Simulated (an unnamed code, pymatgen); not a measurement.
**Simulating diffraction from In3SbO4**

Aim: the powder lines of In3SbO4, from the structure by a short script. A made-up structure: cell and coordinates come from a PBE relaxation of a made-up starting structure.

Library: pymatgen 2026.9.24; kinematic powder X-ray diffraction, neutral independent atoms without anomalous dispersion, Lorentz-polarisation factor of an unpolarised beam without monochromator.

## Run 1: Cu Kα1 X-rays, λ = 1.54056 Å

File run.py:

```python
from pymatgen.analysis.diffraction.xrd import XRDCalculator
from pymatgen.core import Lattice, Structure

s = Structure.from_spacegroup(
    "I-43m", Lattice.cubic(6.87425),
    ["Sb", "In", "O"],
    [[0, 0, 0],
     [0, 0.5, 0],
     [0.16081, 0.83919, 0.16081]], tol=1e-3)
print(s.composition.formula, "|", len(s), "sites | density %.3f g/cm^3" % s.density)
calc = XRDCalculator(wavelength="CuKa1", debye_waller_factors={"Sb": 1.05, "In": 0.93, "O": 1.76})
pat = calc.get_pattern(s, two_theta_range=(10, 70))
print("2theta      d       I   hkl x multiplicity")
for tt, d, i, hkls in zip(pat.x, pat.d_hkls, pat.y, pat.hkls):
    if i >= 1:
        print("%7.3f %7.4f %7.2f  " % (tt, d, i) + " ".join("(" + " ".join(map(str, h["hkl"])) + ")x%d" % h["multiplicity"] for h in hkls))
```

```console
$ python run.py
```

```text
In6 Sb2 O8 | 16 sites | density 5.421 g/cm^3
2theta      d       I   hkl x multiplicity
 18.236  4.8608    1.53  (1 1 0)x12
 25.901  3.4371  100.00  (2 0 0)x6
 31.861  2.8064    2.22  (2 1 1)x24
 36.955  2.4304   90.28  (2 2 0)x12
 45.680  1.9844   29.40  (2 2 2)x8
 53.258  1.7186   11.60  (4 0 0)x6
 60.148  1.5371   37.32  (4 2 0)x24
 66.589  1.4032   24.30  (4 2 2)x24
```

Time and hardware: 1.2 s on 4 threads of Arm Neoverse V2 (shared host), peak memory 0.22 GiB.

8 lines are printed; the strongest is 200 at 25.90° (d = 3.437 Å).

## Run 2: Cu Kα1 X-rays, λ = 1.54056 Å

sample.cif:

```cif
data_sample
_cell_length_a 6.87425
_cell_length_b 6.94299
_cell_length_c 6.87425
_cell_angle_alpha 90.0000
_cell_angle_beta 90.0000
_cell_angle_gamma 90.0000
_space_group_name_H-M_alt 'P 1'
_space_group_IT_number 1
loop_
_space_group_symop_operation_xyz
  'x,y,z'
loop_
_atom_site_label
_atom_site_type_symbol
_atom_site_fract_x
_atom_site_fract_y
_atom_site_fract_z
_atom_site_occupancy
  Sb1 Sb 0.000000 0.000000 0.000000 1
  Sb2 Sb 0.500000 0.500000 0.500000 1
  In1 In 0.000000 0.500000 0.000000 1
  In2 In 0.500000 0.000000 0.000000 1
  In3 In 0.000000 0.000000 0.500000 1
  In4 In 0.500000 0.000000 0.500000 1
  In5 In 0.000000 0.500000 0.500000 1
  In6 In 0.500000 0.500000 0.000000 1
  O1 O 0.16081 0.83919 0.16081 1
  O2 O 0.33919 0.33919 0.33919 1
  O3 O 0.16081 0.16081 0.83919 1
  O4 O 0.83919 0.16081 0.16081 1
  O5 O 0.66081 0.33919 0.66081 1
  O6 O 0.83919 0.83919 0.83919 1
  O7 O 0.66081 0.66081 0.33919 1
  O8 O 0.33919 0.66081 0.66081 1
```

Changes to run.py:

```diff
@@ -2 +2 @@
-from pymatgen.core import Lattice, Structure
+from pymatgen.core import Structure
@@ -4,6 +4 @@
-s = Structure.from_spacegroup(
-    "I-43m", Lattice.cubic(6.87425),
-    ["Sb", "In", "O"],
-    [[0, 0, 0],
-     [0, 0.5, 0],
-     [0.16081, 0.83919, 0.16081]], tol=1e-3)
+s = Structure.from_file("sample.cif")
```

```console
$ python run.py
```

```text
In6 Sb2 O8 | 16 sites | density 5.367 g/cm^3
2theta      d       I   hkl x multiplicity
 18.145  4.8850    1.55  (1 1 0)x8
 25.640  3.4715   51.31  (0 2 0)x2
 25.901  3.4371  100.00  (2 0 0)x4
 31.646  2.8250    1.14  (1 2 1)x8
 31.807  2.8110    2.24  (2 1 1)x16
 36.766  2.4425   91.66  (2 2 0)x8
 36.955  2.4304   45.14  (2 0 2)x4
 45.522  1.9910   44.59  (2 2 2)x8
 52.690  1.7357    6.01  (0 4 0)x2
 53.258  1.7186   11.60  (4 0 0)x4
 59.623  1.5494   19.24  (2 4 0)x8
 60.017  1.5402   18.80  (4 2 0)x8
 60.148  1.5371   18.66  (4 0 2)x8
 66.094  1.4125   12.47  (2 4 2)x8
 66.466  1.4055   24.46  (4 2 2)x16
```

It took 1.2 s on 4 threads of Arm Neoverse V2, on a shared host, peak memory 0.22 GiB.

15 lines are printed; the strongest is 200 at 25.90° (d = 3.437 Å), with strain component yy, fractional coordinates held, strain = 0.01.

## Run 3: Cu Kα1 X-rays, λ = 1.54056 Å

Changes to sample.cif:

```diff
@@ -3 +3 @@
-_cell_length_b 6.94299
+_cell_length_b 7.08048
```

```console
$ python run.py
```

```text
In6 Sb2 O8 | 16 sites | density 5.263 g/cm^3
2theta      d       I   hkl x multiplicity
 17.970  4.9321    1.59  (1 1 0)x8
 25.134  3.5402   53.98  (0 2 0)x2
 25.901  3.4371  100.00  (2 0 0)x4
 31.230  2.8617    1.19  (1 2 1)x8
 31.704  2.8199    2.26  (2 1 1)x16
 36.402  2.4661   94.40  (2 2 0)x8
 36.955  2.4304   45.14  (2 0 2)x4
 45.217  2.0037   45.57  (2 2 2)x8
 51.591  1.7701    6.44  (0 4 0)x2
 53.258  1.7186   11.60  (4 0 0)x4
 58.612  1.5737   20.43  (2 4 0)x8
 59.766  1.5460   19.08  (4 2 0)x8
 60.148  1.5371   18.66  (4 0 2)x8
 65.141  1.4308   13.11  (2 4 2)x8
 66.229  1.4100   24.76  (4 2 2)x16
```

It took 1.2 s on 4 threads of Arm Neoverse V2, on a shared host, peak memory 0.22 GiB.

15 lines are printed; the strongest is 200 at 25.90° (d = 3.437 Å), with strain component yy, fractional coordinates held, strain = 0.03.

## Run 4: Cu Kα1 X-rays, λ = 1.54056 Å

Changes to run.py:

```diff
@@ -2 +2 @@
-from pymatgen.core import Structure
+from pymatgen.core import Lattice, Structure
@@ -4 +4,6 @@
-s = Structure.from_file("sample.cif")
+s = Structure.from_spacegroup(
+    "I-43m", Lattice.cubic(6.80551),
+    ["Sb", "In", "O"],
+    [[0, 0, 0],
+     [0, 0.5, 0],
+     [0.16081, 0.83919, 0.16081]], tol=1e-3)
```

```console
$ python run.py
```

```text
In6 Sb2 O8 | 16 sites | density 5.587 g/cm^3
2theta      d       I   hkl x multiplicity
 18.422  4.8122    1.53  (1 1 0)x12
 26.167  3.4028  100.00  (2 0 0)x6
 32.192  2.7783    2.20  (2 1 1)x24
 37.342  2.4061   89.85  (2 2 0)x12
 46.168  1.9646   29.16  (2 2 2)x8
 53.839  1.7014   11.48  (4 0 0)x6
 60.819  1.5218   36.85  (4 2 0)x24
 67.351  1.3892   23.99  (4 2 2)x24
```

It took 1.2 s on 4 threads of Arm Neoverse V2, with other jobs on the host, peak memory 0.22 GiB.

8 lines are printed; the strongest is 200 at 26.17° (d = 3.403 Å), with all axes scaled by 0.99.

## Run 5: Cu Kα1 X-rays, λ = 1.54056 Å

Changes to run.py:

```diff
@@ -5 +5 @@
-    "I-43m", Lattice.cubic(6.80551),
+    "I-43m", Lattice.cubic(6.90862),
```

```console
$ python run.py
```

```text
In6 Sb2 O8 | 16 sites | density 5.340 g/cm^3
2theta      d       I   hkl x multiplicity
 18.144  4.8851    1.53  (1 1 0)x12
 25.770  3.4543  100.00  (2 0 0)x6
 31.698  2.8204    2.23  (2 1 1)x24
 36.765  2.4426   90.49  (2 2 0)x12
 45.440  1.9943   29.51  (2 2 2)x8
 52.972  1.7272   11.65  (4 0 0)x6
 59.818  1.5448   37.56  (4 2 0)x24
 66.215  1.4102   24.46  (4 2 2)x24
```

Time and hardware: 1.2 s on 4 threads of Arm Neoverse V2, with other jobs on the host, peak memory 0.22 GiB.

8 lines are printed; the strongest is 200 at 25.77° (d = 3.454 Å), with all axes scaled by 1.005.

**Reading.** The cell of run 1 is cubic, I-43m. All indices obey h+k+l=2n, so the lattice is body-centred (I). The space group sets no further condition on zones or rows. Absences alone leave I23, I2_13, Im-3, I432, I-43m and Im-3m; intensities must choose among them.

[Logs are printed without paths, hosts, clocks, repeated set-up lines and the standing remarks that a program may print on its own settings, such as how far it seeks lower states.]

[A formula made up here can match a known compound.]
